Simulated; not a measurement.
# What other settings do to the phonons of In3Sb (model cell, started as BiF3 type)

Which inputs matter for the phonons of In3Sb (model cell, started as BiF3 type), and which break the run?

Method: DFT PBEsol, scalar-relativistic, plane waves, PAW.

The structure was built from a prototype and need not be the compound's stable phase.

## 1. Set-up

It takes space group Fm-3m (No. 225, cubic). Conventional cell: a = 7.473 Å, b = 7.473 Å, c = 7.473 Å, α = 90.00°, β = 90.00°, γ = 90.00°. Nearest to Sb lie 8 In at 3.24 Å. Nearest to In lie 4 Sb at 3.24 Å and 4 In at 3.24 Å. Nearest to In lie 8 In at 3.24 Å. Farther neighbours are not listed.

## 2. Modes at Γ

The cell comes from relaxations at this level that are not shown. The zone centre comes first: it holds the modes that light can see, as far as symmetry allows. No field response is asked, since the mesh shows no gap.

The input, input.yaml:

```yaml
crystal:
  lattice:
    - [0.0, 3.7366996105, 3.7366996105]
    - [3.7366996105, 0.0, 3.7366996105]
    - [3.7366996105, 3.7366996105, 0.0]
  atoms:
    - { symbol: Sb, position: [0.0, 0.0, 0.0] }
    - { symbol: In, position: [0.25, 0.25, 0.25] }
    - { symbol: In, position: [0.75, 0.75, 0.75] }
    - { symbol: In, position: [0.5, 0.5, 0.5] }
kpoints:
  mp_grid: { grid: [8, 8, 8] }
hamiltonian:
  xc: pbesol
scf:
  occupations: { method: methfessel_paxton, width: 0.15 }
output:
  eigenvalues: true
phonons:
  method: dfpt
```

Launch:

```console
> dft run input.yaml --threads 4 --pin off --max-ram 7168MiB --backend cpu --events-out ev --progress --plain --runs-dir out
```

Numbers of over 12 decimals in the logs are rounded to 6 here.

Output:

```text
zone centre: on kpoints.mp_grid the ground state, and the responses unless they are solved on pairs of k-points, stand on 59 of the mesh's 512 k-points, reduced under 8 symmetry operations, with k and −k counted as one. Each operation leaves every solved displacement unchanged or reverses it
Engine: dft, aarch64-unknown-linux-gnu
Pseudopotentials: kind: paw
Pseudopotential: Sb, paw, valence charge 15, recommended cutoff 420 eV (normal), Sb.paw
Pseudopotential: In, paw, valence charge 13, recommended cutoff 420 eV (normal), In.paw
Functional definition: PBEsol
  exchange = pbesol_x
  correlation = pbesol_c
Crystal: 4 atoms, lattice volume = 104.351 Å³
Basis set: ecut = 420 eV, 2085 PW (Γ), exchange–correlation on 72×72×72 points (8 copies of the dense FFT grid, shifted against one another)
Bands: 33, of which v1, the nominal top of the filled ones, is band 27 counted from 1 (26 counted from 0)
Symmetry: 48 space group operations
k-points: 59 of 512 (irreducible under 8 space group operations, time reversal used)
Non-local potential: Sb, projectors of the file, l = 0: 2, l = 1: 2, l = 2: 2, l = 3: 2
Non-local potential: In, projectors of the file, l = 0: 2, l = 1: 2, l = 2: 2, l = 3: 2
PAW form: soft (Blöchl's): semilocal exchange-correlation on the pseudo side does not see the compensation charge
PAW frozen core: Sb, regenerated for the run's functional, and the local potential with it (the file was generated under x = pbe(κ = 0.804, μ = 0.219515), c = pbe(β = 0.066725))
PAW frozen core: In, regenerated for the run's functional, and the local potential with it (the file was generated under x = pbe(κ = 0.804, μ = 0.219515), c = pbe(β = 0.066725))
PAW one-centre angular grid: Sb, 590 points (default); XC on 64 Gauss nodes
PAW one-centre angular grid: In, 590 points (default); XC on 64 Gauss nodes
Initial density: superposition of atomic densities (neutral atoms: chi_scale 0, normalization atom), corrected by the library's trained network
Initial wavefunctions: pseudopotential atomic-orbital guess
Functional: x = pbesol(κ = 0.804, μ = 0.123457), c = pbesol(β = 0.046)
SCF iter   1: F=—  HF=-22984.212725 eV  |F-HF|=—  |Δ(HF+E_count)|=         —  Δρ=2.95e-3  dr2=8.89e-3  ethr=1.77e-3  ⟨swp⟩=9.5  Hψ=19722  notcnv=0  defer=75
automatic band count: the SCF goes on with 39 bands, as 33 were too few: they end inside the smearing window of the response
preconditioner: auto → Kerker (q_TF=auto, 2.445 Å⁻¹)  [metal: Δε(μ)=0.016 eV  Ē_g=16.497 eV  σ=0.150 eV  W_gap=0.09  n_scr=26 (ndim 8)  ℏωp=24.1 eV  f_vac=0.000  D(μ)=2.13/eV (n_scr^D=14)]
SCF iter   2: F=—  HF=-22984.204541 eV  |F-HF|=—  |Δ(HF+E_count)|=   8.18e-3  S|Δr|=    0.00e0  Δρ=1.70e-3  dr2=3.23e-3  ethr=1.65e-5  ⟨swp⟩=2.2  Hψ=3872  notcnv=0  defer=75
SCF iter   3: F=—  HF=-22984.203422 eV  |F-HF|=—  |Δ(HF+E_count)|=   1.12e-3  S|Δr|=    0.00e0  Δρ=6.76e-4  dr2=2.44e-4  ethr=5.99e-6  ⟨swp⟩=2.1  Hψ=3658  notcnv=0  defer=75
SCF iter   4: F=—  HF=-22984.203293 eV  |F-HF|=—  |Δ(HF+E_count)|=   1.29e-4  S|Δr|=    0.00e0  Δρ=1.71e-4  dr2=4.44e-5  ethr=4.52e-7  ⟨swp⟩=2.0  Hψ=3655  notcnv=0  defer=75
SCF iter   5: F=—  HF=-22984.203282 eV  |F-HF|=—  |Δ(HF+E_count)|=   1.03e-5  S|Δr|=    0.00e0  Δρ=9.98e-5  dr2=1.02e-5  ethr=8.21e-8  ⟨swp⟩=2.1  Hψ=3288  notcnv=0  defer=75
SCF iter   6: F=—  HF=-22984.203272 eV  |F-HF|=—  |Δ(HF+E_count)|=   1.02e-5  S|Δr|=    0.00e0  Δρ=2.05e-5  dr2=4.41e-7  ethr=1.90e-8  ⟨swp⟩=2.7  Hψ=3770  notcnv=0  defer=75
SCF iter   7: F=—  HF=-22984.203275 eV  |F-HF|=—  |Δ(HF+E_count)|=   2.53e-6  S|Δr|=    0.00e0  Δρ=1.99e-6  dr2=5.90e-9  ethr=8.16e-10  ⟨swp⟩=2.0  Hψ=3603  notcnv=0  defer=75
SCF iter   8: F=—  HF=-22984.203275 eV  |F-HF|=—  |Δ(HF+E_count)|=   1.76e-9  S|Δr|=    0.00e0  Δρ=2.56e-7  dr2=6.32e-11  ethr=1.09e-11  ⟨swp⟩=2.2  Hψ=3605  notcnv=0  defer=75
SCF iter   9: F=—  HF=-22984.203275 eV  |F-HF|=—  |Δ(HF+E_count)|=  2.18e-11  S|Δr|=    0.00e0  Δρ=1.19e-7  dr2=1.22e-11  ethr=1.00e-12  ⟨swp⟩=12.3  Hψ=12642  notcnv=0
SCF iter  10: F=-22984.203275 eV  HF=-22984.203275 eV  |F-HF|=7.28e-12  |Δ(HF+E_count)|=  1.46e-11  S|Δr|=    0.00e0  Δρ=2.01e-8  dr2=4.16e-13  ethr=1.00e-12  ⟨swp⟩=5.2  Hψ=8622  notcnv=0
SCF 1 converged in 10 iterations: F = -22984.203275 eV  dr2 = 4.16e-13
  greatest PAW one-centre occupation: 0.996 electrons in one spin orbital (limit 2), on the Sb atom at site 0 (counted from 0), in its partial waves of l = 2
DFPT response loops at Γ: preconditioner auto → Kerker (q_TF=auto, 2.445 Å⁻¹) (partly filled bands, converged f_vac=0.000); β = 1.00, the filter's whole step (`scf.mixing.beta` (0.50) is not read by the response loops under this deck's `scf.mixing.preconditioner`; to damp them name `kerker` or `kerker_dos`, under which they read `scf.mixing.beta`, and type it under 1.00, their step now; both keys bind the ground state too); Broyden in place of MSR1
SCF converged after 10 iterations
Stability not checked: this state was not tested for a lower state beside it, because cold or Methfessel-Paxton smearing, or corrected tetrahedra, fill the levels in a way that the test cannot read (fill_not_monotonic; see scf.lower_state_search)
Free energy (F): -22984.203275 eV
Harris-Foulkes:  -22984.203275 eV  (|F-HF|=7.28e-12)
Internal energy: -22984.200870 eV  (E = F + TS)
E sigma→0 (E₀):  -22984.202674 eV
Entropy (-TS):   -0.002404 eV (-0.601 meV/atom)
Fermi energy:    10.679058 eV
--- Per-component energies (eV) ---
  E_band       = -213.458527
  E_kinetic    = 932.378086
  E_local      = -4650.664314  (includes V_loc(G=0)·N_el)
  E_nonlocal   = 1465.745747
  E_hartree    = 1912.670263
  E_xc         = -780.600755
  E_vxc        = -399.007717  (∫ρ·V_xc dr)
  E_paw        = -16742.346329  (= ΣΔE_a)
  E_vpaw       = -1387.250946  (= ΣTr[D̂ρ^β])
  E_aug_tail   = 0.000075  (compensation charges beyond the density's cutoff)
  E_ewald      = -5122.423209
  E_core_change = 1.039565  (= ΣΔE_core)
  E_smearing   = -0.002404  (= −TS)
  E_closure    = -0.000000  (closes the sum)
  Σ components = -22984.203275   (vs F -22984.203275, Δ=0.00e0)
--- Band table (eV; the first three rows and the last of 59) ---
  k-point 0: bands = [... 23 lower, 8.8904, 8.8904, 8.8904, 10.3348, 10.3348, 10.3348, 10.7615, 11.4107, ... 8 higher]
  k-point 1: bands = [... 23 lower, 8.6993, 8.6993, 8.9377, 9.6771, 10.4904, 10.4904, 11.3829, 11.3829, ... 8 higher]
  k-point 2: bands = [... 23 lower, 8.4296, 8.4296, 8.7544, 9.7417, 10.1655, 10.1655, 12.0985, 12.0985, ... 8 higher]
  k-point 58: bands = [... 23 lower, 4.4385, 9.2082, 9.5452, 9.9838, 9.9838, 13.7403, 13.7403, 15.2043, ... 8 higher]
--- Phonons (Γ-DFPT): 3 representative perturbations + reference, on 59 of 512 k-points (Σ response iterations 9) ---
  k mesh reduced under 8 symmetry operations, with k and −k counted as one. Each operation leaves every solved displacement unchanged or reverses it
  ASR residual: 5.575e-5 → 0.000e0 eV/Å²; symmetrization residual: 4.055e-5 eV/Å²
  ASR residual per site (eV/Å²): 9.87e-6 8.20e-6 8.20e-6 5.58e-5
  Γ frequencies (cm⁻¹): 0.00 0.00 0.00 57.04 57.04 57.04 62.75 62.75 62.75 86.92 86.92 86.92
  non-analytic LO–TO correction: not included (Born effective charges unavailable; polar crystals: no LO–TO splitting at Γ)
```

It took 23 s on 4 threads of Arm Neoverse V2, shared host; peak memory 1.1 GiB.

In the SCF lines HF is the Harris–Foulkes energy and dr2 the Hartree energy of the density residual, in eV; the loop may stop once dr2 is under the threshold and the program's other checks hold. Hψ counts applications of the Hamiltonian.

This step gave:

```
volume per atom                                         : 26.09 Å³
gap on the k-mesh                                       : 0 eV
sum-rule residual before enforcement                    : 5.58e-5 eV/Å²
point group                                             : m-3m
highest optical mode at the zone centre (no LO-TO term) : 86.92 cm⁻¹
lowest optical zone-centre mode                         : 57.04 cm⁻¹
```

Patterns of degenerate modes are one choice out of their space. Modes at Γ, with each element's share of the kinetic energy:

```
mode  frequency (cm⁻¹)  symmetry  Sb %  In %
   1               0.0  acoustic    26    74
   2               0.0  acoustic    26    74
   3               0.0  acoustic    26    74
   4              57.0       T1u    41    59
   5              57.0       T1u    41    59
   6              57.0       T1u    41    59
   7              62.8       T2g     0   100
   8              62.8       T2g     0   100
   9              62.8       T2g     0   100
  10              86.9       T1u    33    67
  11              86.9       T1u    33    67
  12              86.9       T1u    33    67
```

Displacements in mode 6 (57.0 cm⁻¹), the largest set to 1:
```
Sb1  0.09 -0.81  0.43
In2  0.01 -0.07  0.04
In3  0.01 -0.07  0.04
In4 -0.11  1.00 -0.53
```

Displacements in mode 10 (86.9 cm⁻¹), the largest set to 1:
```
Sb1  0.00 -0.21  1.00
In2  0.00  0.19 -0.89
In3  0.00  0.19 -0.89
In4  0.00 -0.15  0.73
```

Before it was imposed, the acoustic sum rule was missed by 5.6e-5 eV/Å². Small misses are needed for a sound result but don't prove that mesh and cutoff are converged. The lowest optical mode is real, 57.0 cm⁻¹.

## 3. The dispersion

Stability and thermal properties need the whole zone. Linear response on a 2×2×2 q mesh gives force constants as far as a supercell of that size would.

input.yaml: that of step 2 with these lines changed.

```diff
@@ -20 +20,8 @@
   method: dfpt
+  qmesh: [2, 2, 2]
+  temperatures: { t_max: 1000, t_step: 50 }
+  qpath:
+    path:
+      - [[0.0, 0.0, 0.0], [0.5, 0.0, 0.5], [0.625, 0.25, 0.625]]
+      - [[0.375, 0.375, 0.75], [0.0, 0.0, 0.0], [0.5, 0.5, 0.5], [0.5, 0.25, 0.75], [0.5, 0.0, 0.5]]
+    npoints: 10
```

Output:

```text
Warning: phonons: the dynamical matrix that this run interpolates holds no multipole term above the dipole-dipole one, and a site of this crystal is no centre of inversion, so its interpolated transverse optical and acoustic branches and sound speeds can stay off near Gamma, and the density of states and the thermodynamics with them. What a run solves at a wave vector of phonons.qpoints, Gamma apart, where the deck admits one, is free of this, and under fd what a larger phonons.supercell samples
[...]
Crystal: 4 atoms, lattice volume = 104.351 Å³
Basis set: ecut = 420 eV, 2085 PW (Γ), exchange–correlation on 72×72×72 points (8 copies of the dense FFT grid, shifted against one another)
Bands: 33, of which v1, the nominal top of the filled ones, is band 27 counted from 1 (26 counted from 0)
Symmetry: 48 space group operations
k-points: 29 of 512
[...]
SCF iter   1: F=—  HF=-22984.212715 eV  |F-HF|=—  |Δ(HF+E_count)|=         —  Δρ=2.93e-3  dr2=8.81e-3  ethr=1.77e-3  ⟨swp⟩=9.8  Hψ=9744  notcnv=0  defer=38
[...]
SCF iter  10: F=-22984.203275 eV  HF=-22984.203275 eV  |F-HF|=0.00e0  |Δ(HF+E_count)|=  4.00e-11  S|Δr|=    0.00e0  Δρ=2.43e-8  dr2=6.18e-13  ethr=1.00e-12  ⟨swp⟩=5.3  Hψ=4277  notcnv=0
SCF 1 converged in 10 iterations: F = -22984.203275 eV  dr2 = 6.18e-13
[...]
iter 1 solved again at ethr=3.75e-7 eV; its pass at ethr=3.10e-3 eV (dr2=2.02e-4 eV) is discarded
SCF iter   1: F=—  HF=-22984.203272 eV  |F-HF|=—  |Δ(HF+E_count)|=         —  Δρ=1.43e-6  dr2=1.10e-9  ethr=3.75e-7  ⟨swp⟩=3.0  Hψ=6637  notcnv=0
eigensolver tolerance schedule: the retry pair's looser diagonalisation over-reported the residual by 183488.88 of it (diagonalisation noise at an unbounded share of the residual, at the tolerance the schedule requests for it); recorded, not acted on — ethr = c·dr2/N_el stays at c = 1.0e-1
[...]
SCF iter   2: F=—  HF=-22984.203275 eV  |F-HF|=—  |Δ(HF+E_count)|=   2.65e-6  S|Δr|=    0.00e0  Δρ=8.72e-7  dr2=4.11e-10  ethr=2.04e-12  ⟨swp⟩=4.1  Hψ=2949  notcnv=0
[...]
SCF iter   6: F=-22984.203275 eV  HF=-22984.203275 eV  |F-HF|=1.09e-11  |Δ(HF+E_count)|=  7.28e-12  S|Δr|=    0.00e0  Δρ=1.15e-7  dr2=7.44e-12  ethr=1.00e-12  ⟨swp⟩=1.2  Hψ=2077  notcnv=0
SCF 2 converged in 6 iterations: F = -22984.203275 eV  dr2 = 7.44e-12
phonons: the bands overlap, so this run is a metal and interpolates without the dipole-dipole term. If the crystal is really an insulator or semiconductor, its LO-TO splitting is missing
NSCF: frozen V_eff on 29 k-points
WARN: eigensolver did not converge in 2 slots of this pass, the one above among them; of largest residual over every band (k=0): 1 band(s) unlocked (lowest unlocked band 38, counted from 0; max residual 1.03e-5 eV among the unlocked bands, 1.03e-5 eV over every band); of lowest unlocked band (k=0): band 38
[...]
DFPT response loops at q = (0, 0, 0) (fractional): preconditioner auto → Kerker (q_TF=auto, 2.445 Å⁻¹) (partly filled bands, converged f_vac=0.000); β = 1.00, the filter's whole step (`scf.mixing.beta` (0.50) is not read by the response loops under this deck's `scf.mixing.preconditioner`; to damp them name `kerker` or `kerker_dos`, under which they read `scf.mixing.beta`, and type it under 1.00, their step now; both keys bind the ground state too); Broyden in place of MSR1
[...]
SCF converged after 10 iterations
[...]
Free energy (F): -22984.203275 eV
[...]
Internal energy: -22984.200870 eV  (E = F + TS)
E sigma→0 (E₀):  -22984.202674 eV
Entropy (-TS):   -0.002404 eV (-0.601 meV/atom)
Fermi energy:    10.679058 eV
[...]
--- Band table (eV; the first three rows and the last of 29) ---
  k-point 0: bands = [... 23 lower, 8.8904, 8.8904, 8.8904, 10.3348, 10.3348, 10.3348, 10.7615, 11.4107, ... 8 higher]
  k-point 1: bands = [... 23 lower, 8.6993, 8.6993, 8.9377, 9.6771, 10.4904, 10.4904, 11.3829, 11.3829, ... 8 higher]
  k-point 2: bands = [... 23 lower, 8.4296, 8.4296, 8.7544, 9.7417, 10.1655, 10.1655, 12.0985, 12.0985, ... 8 higher]
  k-point 28: bands = [... 23 lower, 4.4385, 9.2082, 9.5452, 9.9838, 9.9838, 13.7403, 13.7403, 15.2043, ... 8 higher]
--- Phonons (Γ-DFPT): 3 representative perturbations + reference (Σ response iterations 9) ---
  ASR residual: 5.367e-5 → 0.000e0 eV/Å²; symmetrization residual: 3.998e-5 eV/Å²
  ASR residual per site (eV/Å²): 6.67e-6 6.41e-6 6.41e-6 5.37e-5
[...]
--- Phonons (arbitrary-q DFPT): 3 irreducible q on the 2×2×2 mesh ---
  q = [0.0000, 0.0000, 0.0000] (star 1, of the zone-centre solve; hermiticity 4.66e-5, symmetrization 9.12e-12): -0.00 -0.00 0.00 57.04 57.04 57.04 62.75 62.75 62.75 86.92 86.92 86.92
  q = [0.0000, 0.0000, -0.5000] (star 4, 3 solved perturbations on 150 of 512 k-point pairs; hermiticity 2.06e-5, symmetrization 5.41e-6): -33.56 20.32 20.32 34.34 34.34 41.42 76.56 86.18 86.18 92.41 92.97 92.97
  q = [0.0000, -0.5000, -0.5000] (star 3, 6 solved perturbations in 462 linear systems a pass and spin channel, the states on 95 of 512 k-point pairs; hermiticity 9.75e-5, symmetrization 4.35e-8): -23.13 -20.63 -20.63 46.94 46.94 55.01 61.90 61.90 68.43 80.53 108.47 108.47
  sum rule: each row above includes the acoustic sum rule's correction from the zone centre's row sums; it moved no ω² by more than (0.36 cm⁻¹)²
  mesh force constants: q→R imaginary residual 4.05e-17; ASR residual 5.367e-5 → 0.000e0 eV/Å²; symmetrization residual 1.332e-15 eV/Å²
  interpolated dispersion: 62 rows × 12 modes
  density of states and harmonic sums: on the 14×14×14 q-mesh, interpolated from the force constants of a 2×2×2 supercell (no non-analytic term)
  largest difference from the sums on the solved wave vectors: F 9.78e-2 eV, S 1.09e-4 and C_V 1.20e-5 eV/K
  zero-point energy: 0.040268 eV/cell   skipped modes (ω ≤ 0): 183, of them read as no rigid motion or as one in doubt: 180 (1.874e0 modes/cell left out, lowest -33.56 cm⁻¹)   left out of the sums: 1.56e-1 of the cell's modes: C_V's classical limit lies that fraction below 3 k_B per atom; for a crystal, a wire or a layer, F and S can be off by more, and a phonons.interpolated_qmesh denser along its periods is the remedy for the sampling
```

Run time: 1.8 min. Hardware: 4 threads; peak memory 1.7 GiB.

This step gave:

| Item | Value |
| --- | --- |
| sum-rule residual before enforcement | 5.37e-5 eV/Å² |
| lowest frequency on the path | -33.56 cm⁻¹ |
| highest frequency on the path or at a solved wavevector | 108.5 cm⁻¹ |
| lowest mode on the q mesh (acoustic modes at Γ apart) | -33.56 cm⁻¹ |

Frequencies (cm⁻¹) solved at each irreducible wavevector; negative means imaginary. Frequencies by wavevector, by row:

```
q in reciprocal lattice units  star  mode 1  mode 2  mode 3  mode 4  mode 10  mode 11  mode 12
                        0 0 0     1       0       0       0      57     86.9     86.9     86.9
                     0 0 -0.5     4   -33.6    20.3    20.3    34.3     92.4       93       93
                  0 -0.5 -0.5     3   -23.1   -20.6   -20.6    46.9     80.5    108.5    108.5
```

Symmetry leaves 3 wavevectors to solve. The lowest mode among them, the acoustic zeros apart, lies at q = (0, 0, -0.5) and is imaginary, 33.6i cm⁻¹, so the energy falls along it.

(Part 1 of 2 ends here.)

[Logs are printed without paths, hosts, clocks, repeated set-up lines and the standing remarks that a program may print on its own settings, such as how far it seeks lower states.]

[Hosts, paths, dates, database ids (printed as entryN), source tags and the programs' standing remarks are cut or masked in the printed files.]
